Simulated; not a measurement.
**Core levels around Be_Al-H in AlP (F-43m)**

The cell holds 65 atoms: 31 Al, 32 P, 1 Be and 1 H. Its edges and angles: a = 11.014 Å, b = 11.014 Å, c = 11.014 Å, α = 90.0°, β = 90.0°, γ = 90.0°. It derives from AlP (space group F-43m). Nearest the centre at fractional (0.500, 0.500, 0.500): Be57 at 0.59 Å, H65 at 1.29 Å, P46 at 2.28 Å, P31 at 2.28 Å, P53 at 2.28 Å, P8 at 2.71 Å, Al42 at 3.84 Å, Al27 at 3.84 Å.

```yaml
method: plane-wave PAW DFT, PBE; core-level binding energies by total-energy differences with a full core hole, atom by atom
program: unnamed code
settings: cutoff 420 eV, 1×1×1 k-mesh, smearing width 0.01 eV, host energy dense -647.222 eV/atom, host miss at planned k 0.0498631 eV/atom, planned k 1x1x1 Gamma-centred, labelled P_a: 21, Al_b: 0, Be_c: 56, P_d: 45, P_e: 7, Al_f: 41, Al_g: 11, PAW set soft 2, cell from the host's, relaxed in a run of its own
cost: 1 run, 2.1 min in all on 4 threads of Arm Neoverse V2, shared host (the runs of this entry)
notes: One k-point samples the zone, so gaps and level spacings can miss the band edges. Keep in mind: sampling at the zone centre alone can move energies of charged and open-shell states by tenths of an eV or more in cells of this size; PBE makes the gap too small and tends to spread out bound carriers.
shift_of_p_2p_on_p8_2p7_a_from_the_centre: +0.71 eV
shift_of_p_2p_on_p46_2p3_a_from_the_centre: -0.11 eV
shift_of_al_2p_on_al12_4p0_a_from_the_centre: +0.05 eV
shift_of_al_2p_on_al42_3p8_a_from_the_centre: -0.01 eV
```

The largest shift is +0.71 eV, on P8: a higher binding energy, as for an atom that has lost valence charge or screens less. Total-energy differences hold the final-state screening. The far atom is only some ångströms off, so it stands for the bulk roughly; holes see their images.

[Logs are printed without paths, hosts, clocks, repeated set-up lines and the standing remarks that a program may print on its own settings, such as how far it seeks lower states.]

[Hosts, paths, dates, database ids (printed as entryN), source tags and the programs' standing remarks are cut or masked in the printed files.]
